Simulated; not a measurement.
**What other settings do to the phonons of (CdS)2(MgS)2 [0001] superlattice, started as wurtzite**

Wanted: the effect of changed and faulty phonon settings on (CdS)2(MgS)2 [0001] superlattice, started as wurtzite.

Method: DFT PBEsol, scalar-relativistic, plane waves, PAW.

The structure was built from a prototype and need not be the compound's stable phase.

## (1) The structure

The structure is trigonal, space group P3m1 (No. 156). The conventional cell has a = 4.077 Å, b = 4.077 Å, c = 13.134 Å, α = 90.00°, β = 90.00°, γ = 120.00°. Cd has 4 S at 2.51 to 2.53 Å nearest. Nearest to Cd lie 4 S at 2.51 to 2.53 Å. Nearest to Mg lie 4 S at 2.45 to 2.46 Å. S has 4 Cd at 2.51 to 2.53 Å nearest. Nearest to S lie 3 Mg at 2.46 Å and 1 Cd at 2.53 Å. Farther neighbours and most contacts between anions are not listed.

## (2) Modes at Γ

The cell comes from relaxations at this level that are not shown. The zone centre is the only wavevector solved here; it holds the modes that light can see, as far as symmetry allows. The response to a homogeneous field gives the Born charges and the dielectric tensor, and its change with displacement the Raman tensors.

The input, input.yaml:

```yaml
crystal:
  lattice:
    - [4.0771387864, 0.0, 0.0]
    - [-2.0385693932, 3.5309057638, 0.0]
    - [0.0, 0.0, 13.1335113632]
  atoms:
    - { symbol: Cd, position: [0.3333333333, 0.6666666667, -0.0038545991] }
    - { symbol: Cd, position: [0.6666666667, 0.3333333333, 0.2544814727] }
    - { symbol: Mg, position: [0.3333333333, 0.6666666667, 0.5018191594] }
    - { symbol: Mg, position: [0.6666666667, 0.3333333333, 0.7435308425] }
    - { symbol: S, position: [0.3333333333, 0.6666666667, 0.1885299746] }
    - { symbol: S, position: [0.6666666667, 0.3333333333, 0.4469010346] }
    - { symbol: S, position: [0.3333333333, 0.6666666667, 0.6881976164] }
    - { symbol: S, position: [0.6666666667, 0.3333333333, 0.9303944989] }
kpoints:
  mp_grid: { grid: [6, 6, 2] }
hamiltonian:
  xc: pbesol
scf:
  occupations: { method: fixed }
output:
  eigenvalues: true
phonons:
  method: dfpt
  dielectric: true
  rigid_motions: translations
  raman: true
```

On the command line:

```
$ dft run input.yaml --threads 8 --pin off --max-ram 14336MiB --backend cpu --events-out ev --progress --plain --runs-dir out
```

Numbers of over 12 decimals in the logs are rounded to 6 here.

What it wrote:

```text
Engine: dft, x86_64-unknown-linux-gnu
Pseudopotentials: kind: paw
Pseudopotential: Cd, paw, valence charge 20, recommended cutoff 420 eV (normal), Cd.paw
Pseudopotential: Mg, paw, valence charge 10, recommended cutoff 420 eV (normal), Mg.paw
Pseudopotential: S, paw, valence charge 6, recommended cutoff 420 eV (normal), S.paw
Functional definition: PBEsol
  exchange = pbesol_x
  correlation = pbesol_c
Crystal: 8 atoms, lattice volume = 189.070 Å³
Basis set: ecut = 420 eV, 3655 PW (Γ), exchange–correlation on 60×60×180 points (8 copies of the dense FFT grid, shifted against one another)
Bands: 51, of which v1, the nominal top of the filled ones, is band 42 counted from 1 (41 counted from 0)
Symmetry: 6 space group operations
k-points: 26 of 72 (irreducible under 2 space group operations, time reversal used)
Non-local potential: Cd, projectors of the file, l = 0: 3, l = 1: 2, l = 2: 2, l = 3: 1
Non-local potential: Mg, projectors of the file, l = 0: 3, l = 1: 2, l = 2: 1
Non-local potential: S, projectors of the file, l = 0: 2, l = 1: 2, l = 2: 2
PAW form: soft (Blöchl's): semilocal exchange-correlation on the pseudo side does not see the compensation charge
PAW frozen core: Cd, regenerated for the run's functional, and the local potential with it (the file was generated under x = pbe(κ = 0.804, μ = 0.219515), c = pbe(β = 0.066725))
PAW frozen core: Mg, regenerated for the run's functional, and the local potential with it (the file was generated under x = pbe(κ = 0.804, μ = 0.219515), c = pbe(β = 0.066725))
PAW frozen core: S, regenerated for the run's functional, and the local potential with it (the file was generated under x = pbe(κ = 0.804, μ = 0.219515), c = pbe(β = 0.066725))
PAW one-centre angular grid: Cd, 590 points (default); XC on 64 Gauss nodes
PAW one-centre angular grid: Mg, 110 points (default); XC on 64 Gauss nodes
PAW one-centre angular grid: S, 110 points (default); XC on 64 Gauss nodes
Initial density: superposition of atomic densities (neutral atoms: chi_scale 0, normalization atom), corrected by the library's trained network
Initial wavefunctions: pseudopotential atomic-orbital guess
Functional: x = pbesol(κ = 0.804, μ = 0.123457), c = pbesol(β = 0.046)
SCF iter   1: F=—  HF=-23740.005529 eV  |F-HF|=—  |Δ(HF+E_count)|=         —  Δρ=4.53e-3  dr2=7.67e-2  ethr=1.77e-3  ⟨swp⟩=5.0  Hψ=4112  notcnv=0  defer=171
preconditioner: auto → Resta (q_TF=auto, 2.383 Å⁻¹)  ε∞=4.3  [insulator: Δε(μ)=1.643 eV  Ē_g=10.716 eV  n_scr=50 (ndim 8)  ℏωp=19.5 eV  f_vac=0.078  ε∞_Penn≈4.3]
SCF iter   2: F=—  HF=-23739.988885 eV  |F-HF|=—  |Δ(HF+E_count)|=   1.66e-2  Δρ=1.73e-3  dr2=1.28e-2  ethr=9.13e-5  ⟨swp⟩=2.8  Hψ=2163  notcnv=0  defer=182
SCF iter   3: F=—  HF=-23739.985798 eV  |F-HF|=—  |Δ(HF+E_count)|=   3.09e-3  Δρ=5.03e-4  dr2=9.02e-4  ethr=1.53e-5  ⟨swp⟩=2.2  Hψ=1723  notcnv=0  defer=182
SCF iter   4: F=—  HF=-23739.985805 eV  |F-HF|=—  |Δ(HF+E_count)|=   7.07e-6  Δρ=2.13e-4  dr2=1.26e-4  ethr=1.07e-6  ⟨swp⟩=2.3  Hψ=1826  notcnv=0  defer=182
SCF iter   5: F=—  HF=-23739.985822 eV  |F-HF|=—  |Δ(HF+E_count)|=   1.76e-5  Δρ=6.23e-5  dr2=9.33e-6  ethr=1.50e-7  ⟨swp⟩=2.0  Hψ=2157  notcnv=0  defer=142
SCF iter   6: F=—  HF=-23739.985811 eV  |F-HF|=—  |Δ(HF+E_count)|=   1.13e-5  Δρ=2.42e-5  dr2=1.29e-6  ethr=1.11e-8  ⟨swp⟩=2.0  Hψ=2157  notcnv=0  defer=98
SCF iter   7: F=—  HF=-23739.985875 eV  |F-HF|=—  |Δ(HF+E_count)|=   6.36e-5  Δρ=6.20e-6  dr2=1.01e-7  ethr=1.54e-9  ⟨swp⟩=2.0  Hψ=2205  notcnv=0  defer=85
SCF iter   8: F=—  HF=-23739.985875 eV  |F-HF|=—  |Δ(HF+E_count)|=   1.49e-7  Δρ=1.66e-6  dr2=6.70e-9  ethr=1.20e-10  ⟨swp⟩=2.0  Hψ=1879  notcnv=0  defer=85
SCF iter   9: F=—  HF=-23739.985875 eV  |F-HF|=—  |Δ(HF+E_count)|=   6.33e-9  Δρ=6.08e-7  dr2=7.87e-10  ethr=7.98e-12  ⟨swp⟩=2.0  Hψ=2255  notcnv=0  defer=85
SCF iter  10: F=-23739.985875 eV  HF=-23739.985875 eV  |F-HF|=3.64e-12  |Δ(HF+E_count)|=  1.27e-10  Δρ=2.21e-7  dr2=8.78e-11  ethr=1.00e-12  ⟨swp⟩=15.0  Hψ=8562  notcnv=0
SCF 1 converged in 10 iterations: F = -23739.985875 eV  dr2 = 8.78e-11
  greatest PAW one-centre occupation: 1.000 electrons in one spin orbital (limit 2), on the Cd atom at site 1 (counted from 0), in its partial waves of l = 0
DFPT response loops at Γ: preconditioner auto → Resta (q_TF=auto, 2.383 Å⁻¹)  ε∞=5.8 (no band partly filled); β = 1.00, the filter's whole step (`scf.mixing.beta` (0.50) is not read by the response loops at its default; to damp them type it under 1.00, their step now; it binds the ground state too); Broyden in place of MSR1
── the response to a field inside a basis, on 10×10×4 k-points: an SCF that follows is theirs, and a resumed run solves both again ──
Bands: 43, of which v1, the nominal top of the filled ones, is band 42 counted from 1 (41 counted from 0)
k-points: 110
Initial density: handed on by an earlier stage of this run
Initial wavefunctions: pseudopotential atomic-orbital guess (no wavefunctions were taken with the density)
Eigensolver: Dense (110 Hₖ)
SCF iter   1: F=—  HF=-23739.726552 eV  |F-HF|=—  |Δ(HF+E_count)|=         —  Δρ=5.07e-4  dr2=1.71e-4  ethr=1.00e-1
preconditioner: auto → Resta (q_TF=auto, 2.383 Å⁻¹)  ε∞=5.6  [insulator: Δε(μ)=1.844 eV  Ē_g=9.074 eV  n_scr=50 (ndim 8)  ℏωp=19.5 eV  f_vac=0.070  ε∞_Penn≈5.6]
SCF iter   2: F=—  HF=-23739.726591 eV  |F-HF|=—  |Δ(HF+E_count)|=   3.91e-5  Δρ=2.64e-4  dr2=5.12e-5  ethr=2.04e-7
SCF iter   3: F=—  HF=-23739.726615 eV  |F-HF|=—  |Δ(HF+E_count)|=   2.33e-5  Δρ=5.47e-5  dr2=4.85e-6  ethr=6.09e-8
SCF iter   4: F=—  HF=-23739.726615 eV  |F-HF|=—  |Δ(HF+E_count)|=   5.78e-7  Δρ=1.25e-5  dr2=4.03e-7  ethr=5.77e-9
SCF iter   5: F=—  HF=-23739.726615 eV  |F-HF|=—  |Δ(HF+E_count)|=   3.65e-7  Δρ=4.33e-6  dr2=5.52e-8  ethr=4.80e-10
SCF iter   6: F=—  HF=-23739.726616 eV  |F-HF|=—  |Δ(HF+E_count)|=   7.98e-8  Δρ=9.49e-7  dr2=2.53e-9  ethr=6.58e-11
SCF iter   7: F=—  HF=-23739.726616 eV  |F-HF|=—  |Δ(HF+E_count)|=   4.12e-9  Δρ=2.75e-7  dr2=1.43e-10  ethr=3.01e-12
SCF iter   8: F=-23739.726616 eV  HF=-23739.726616 eV  |F-HF|=7.28e-12  |Δ(HF+E_count)|=  1.06e-10  Δρ=1.22e-7  dr2=2.73e-11  ethr=1.00e-12
SCF 1 converged in 8 iterations: F = -23739.726616 eV  dr2 = 2.73e-11
  greatest PAW one-centre occupation: 1.000 electrons in one spin orbital (limit 2), on the Cd atom at site 0 (counted from 0), in its partial waves of l = 0
[...]
k-point 2: bands = [... 38 lower, 4.4047, 4.7189, 4.9781, 5.1653, 8.1717, 9.1948, 9.7490, 9.9858, ... 5 higher]
  k-point 25: bands = [... 38 lower, 3.7924, 3.9907, 4.2319, 4.3792, 9.2190, 9.7605, 10.2258, 10.4060, ... 5 higher]
--- Phonons (Γ-DFPT): 16 representative perturbations + reference, on 26 of 72 k-points (Σ response iterations 54) ---
  k mesh reduced under 2 symmetry operations, with k and −k counted as one. Each operation leaves every solved perturbation unchanged. A smaller set is not considered because the run solves the response to a homogeneous field
  ASR residual: 1.294e-4 → 0.000e0 eV/Å²; symmetrization residual: 1.578e-5 eV/Å²
  ASR residual per site (eV/Å²): 2.98e-5 1.94e-5 1.29e-4 2.11e-5 1.23e-5 4.14e-5 3.85e-5 6.60e-5
  Γ frequencies (cm⁻¹): 0.00 0.00 0.00 37.49 37.49 48.22 48.22 74.59 74.59 108.21 130.49 210.63 244.96 244.96 251.59 251.59 256.95 291.56 322.59 322.59 327.07 327.07 352.70 359.72
  ε∞ (high-frequency dielectric tensor):
        5.082073     0.000000     0.000000
        0.000000     5.082073    -0.000000
        0.000000     0.000000     5.056594
  ε⁰ (static dielectric tensor: ions relaxed, cell fixed):
        7.864741     0.000000     0.000000
        0.000000     7.864741     0.000000
        0.000000     0.000000     8.381187
  ε⁰ − ε∞ (ionic part):
        2.782669     0.000000     0.000000
        0.000000     2.782669     0.000000
        0.000000     0.000000     3.324594
  softest optical mode at Γ: 37.49 cm⁻¹; the repairs (sum rule, projections) moved no ω² at Γ by more than (2.38 cm⁻¹)²
  Born effective charges Z* (e; rows j = field, columns β = displacement):
    site 0:
         2.07469   -0.00000    0.00000
        -0.00000    2.07469   -0.00000
         0.00000   -0.00000    1.96861
    site 1:
         2.09523   -0.00000    0.00000
         0.00000    2.09523   -0.00000
         0.00000   -0.00000    1.80150
    site 2:
         1.88872   -0.00000    0.00000
        -0.00000    1.88872    0.00000
         0.00000    0.00000    2.06782
    site 3:
         1.84925   -0.00000    0.00000
         0.00000    1.84925    0.00000
         0.00000    0.00000    2.37509
    site 4:
        -2.05458    0.00000   -0.00000
         0.00000   -2.05458    0.00000
        -0.00000   -0.00000   -1.83930
    site 5:
        -1.85645   -0.00000   -0.00000
         0.00000   -1.85645    0.00000
        -0.00000   -0.00000   -2.09560
    site 6:
        -1.90491    0.00000   -0.00000
         0.00000   -1.90491    0.00000
        -0.00000   -0.00000   -2.25659
    site 7:
        -2.09195   -0.00000   -0.00000
         0.00000   -2.09195   -0.00000
        -0.00000   -0.00000   -2.02152
  Z* charge neutrality: 2.670e-2 e pre-enforcement
  solved inside a basis spanned on kpoints, on 10×10×4 k-points transformed towards the longest dipole: ε∞ is read to err by 2.5e-2, Z* by 3.5e-2 e (field_mesh: kpoints solves on kpoints); Z* is corrected for what the basis lacks
  Raman tensors (in the event stream and the table raman_tensors.tsv): an entry may err by 4.5e-1 Å², one of the second-order susceptibility by 6.9e-1 pm/V (basis, points and sum rule); their sum over the sites missed zero by 4.701e-3 Å² ahead of its enforcement
  optical modes at Γ without the LO–TO term, one row a degenerate level:
      ω (cm⁻¹)  modes    IR ((D/Å)²/amu)  static Raman (Å⁴/amu)  depolarisation
         37.49      2             0.0002                 1.0990           0.750
         48.22      2             0.0198                 3.0840           0.750
         74.59      2             0.0007                 0.7249           0.750
        108.21      1             0.0465                 6.2730           0.136
        130.49      1             0.2040                 0.0052           0.197
        210.63      1             0.1277                13.0439           0.251
        244.96      2            15.7476                 2.1465           0.750
        251.59      2             0.0196                13.9634           0.750
        256.95      1            13.0591                 2.0273           0.000
        291.56      1             0.1680                 4.0901           0.141
        322.59      2             4.5018                 8.5479           0.750
        327.07      2            19.0997                 3.2165           0.750
        352.70      1             9.4605                15.5866           0.083
        359.72      1             0.0087                11.7839           0.747
  optical modes at Γ + LO–TO along q̂ = [1.0000, 0.0000, 0.0000]:
      ω (cm⁻¹)  modes    IR ((D/Å)²/amu)  static Raman (Å⁴/amu)  depolarisation
         37.49      1             0.0001                 0.5495           0.750
         37.49      1             0.0000                 0.5544           0.750
         48.22      1             0.0099                 1.5420           0.750
         48.36      1             0.0041                 1.5044           0.750
         74.59      1             0.0004                 0.3624           0.750
         74.60      1             0.0001                 0.3655           0.750
        108.21      1             0.0465                 6.2730           0.136
        130.49      1             0.2040                 0.0052           0.197
        210.63      1             0.1277                13.0439           0.251
        244.96      1             7.8738                 1.0733           0.750
        251.58      1             0.0007                 7.1169           0.750
        251.59      1             0.0098                 6.9817           0.750
        256.95      1            13.0591                 2.0273           0.000
        264.90      1             2.3748                 0.6584           0.750
        291.56      1             0.1680                 4.0901           0.141
        322.59      1             2.2509                 4.2740           0.750
        323.40      1             0.0207                 4.3331           0.750
        327.07      1             9.5498                 1.6083           0.750
        352.70      1             9.4605                15.5866           0.083
        359.72      1             0.0087                11.7839           0.747
        374.16      1            17.2942                 5.8361           0.750
  optical modes at Γ + LO–TO along q̂ = [0.0000, 1.0000, 0.0000]:
      ω (cm⁻¹)  modes    IR ((D/Å)²/amu)  static Raman (Å⁴/amu)  depolarisation
         37.49      1             0.0001                 0.5495           0.750
         37.49      1             0.0000                 0.5544           0.750
         48.22      1             0.0099                 1.5420           0.750
         48.36      1             0.0041                 1.5044           0.750
         74.59      1             0.0004                 0.3624           0.750
[...]
optical modes at Γ + LO–TO along q̂ = [0.0000, 0.0000, 1.0000]:
      ω (cm⁻¹)  modes    IR ((D/Å)²/amu)  static Raman (Å⁴/amu)  depolarisation
[...]
74.59      2             0.0007                 0.7249           0.750
        108.47      1             0.0139                 6.1174           0.150
        131.46      1             0.0634                 0.0272           0.677
        210.89      1             0.0188                12.7142           0.274
        244.96      2            15.7476                 2.1465           0.750
        251.59      2             0.0196                13.9634           0.750
        288.38      1             2.0158                 3.1512           0.226
        295.23      1             2.7740                 2.0117           0.029
        322.59      2             4.5018                 8.5479           0.750
        327.07      2            19.0997                 3.2165           0.750
        359.71      1             0.0006                11.3490           0.740
        395.18      1            18.1881                28.3921           0.294
[key lines of the parts left out:]
SCF converged after 10 iterations
Free energy (F): -23739.985875 eV
Fermi energy:    5.382883 eV
```

Elapsed: 8.8 min, on 8 threads of Intel Xeon Platinum 8488C (Sapphire Rapids), shared host; peak memory 3.8 GiB; 60 min of CPU time.

This step gave:

* gap on the k-mesh: 1.771 eV
* volume per atom: 23.63 Å³
* sum-rule residual before enforcement: 1.29e-4 eV/Å²
* miss of the charge sum rule: 0.02670 e
* estimated error of the dielectric tensor: 0.02452
* estimated error of the Born charges: 0.03519 e
* point group: 3m
* highest optical mode at the zone centre (no LO-TO term): 359.7 cm⁻¹
* lowest optical zone-centre mode: 37.49 cm⁻¹
* mean high-frequency dielectric constant: 5.074
* largest Born charge (third of the trace): -2.069 e
* mean static dielectric constant: 8.037
* top of the zone-centre spectrum with the field: 395.2 cm⁻¹

Without the LO-TO term. Patterns of degenerate modes are one choice out of their space. The modes at Γ (shares of kinetic energy by element, %):

```tsv
mode	frequency (cm⁻¹)	symmetry	Cd %	Mg %	S %
1	0.0	acoustic	56	12	32
2	0.0	acoustic	56	12	32
3	0.0	acoustic	56	12	32
4	37.5	E	79	1	19
5	37.5	E	79	1	19
6	48.2	E	24	31	45
7	48.2	E	24	31	45
8	74.6	E	2	43	55
9	74.6	E	2	43	55
10	108.2	A1	82	3	15
11	130.5	A1	28	29	43
12	210.6	A1	13	40	47
13	245.0	E	21	0	79
14	245.0	E	21	0	79
15	251.6	E	18	0	82
16	251.6	E	18	0	82
17	256.9	A1	14	9	77
18	291.6	A1	4	0	96
19	322.6	E	0	56	44
20	322.6	E	0	56	44
21	327.1	E	0	56	44
22	327.1	E	0	56	44
23	352.7	A1	2	50	49
24	359.7	A1	1	57	42
```

Displacements in mode 4 (37.5 cm⁻¹), the largest set to 1:
```
Cd1 -0.01 -0.91  0.00
Cd2  0.01  1.00  0.00
Mg3  0.00  0.10  0.00
Mg4  0.00 -0.34  0.00
S5   0.01  0.89  0.00
S6   0.00  0.12  0.00
S7   0.00 -0.33  0.00
S8  -0.01 -0.81  0.00
```

Displacements in mode 20 (322.6 cm⁻¹), the largest set to 1:
```
Cd1  0.00  0.01  0.00
Cd2  0.00  0.00  0.00
Mg3  0.00 -0.36  0.00
Mg4  0.00  1.00  0.00
S5   0.00 -0.02  0.00
S6   0.00  0.30  0.00
S7   0.00 -0.77  0.00
S8   0.00 -0.03  0.00
```

Before it was imposed, the acoustic sum rule was missed by 1.3e-4 eV/Å² and the charge sum rule by 0.027 e. Small misses are needed for a sound result but don't prove that mesh and cutoff are converged. The lowest optical mode is real, 37.5 cm⁻¹.

The log warns of the k mesh: “the force constants stand on the 6×6×2 k-mesh, whose period is 11.03 times the interband length at k = (0.0000, 0.0000, 0.0000), direct gap 1.771 eV, under 14: take them and everything formed from them as unconverged”.

(Part 1 of 2 ends here.)

[Logs are printed without paths, hosts, clocks, repeated set-up lines and the standing remarks that a program may print on its own settings, such as how far it seeks lower states.]

[Hosts, paths, dates, database ids (printed as entryN), source tags and the programs' standing remarks are cut or masked in the printed files.]
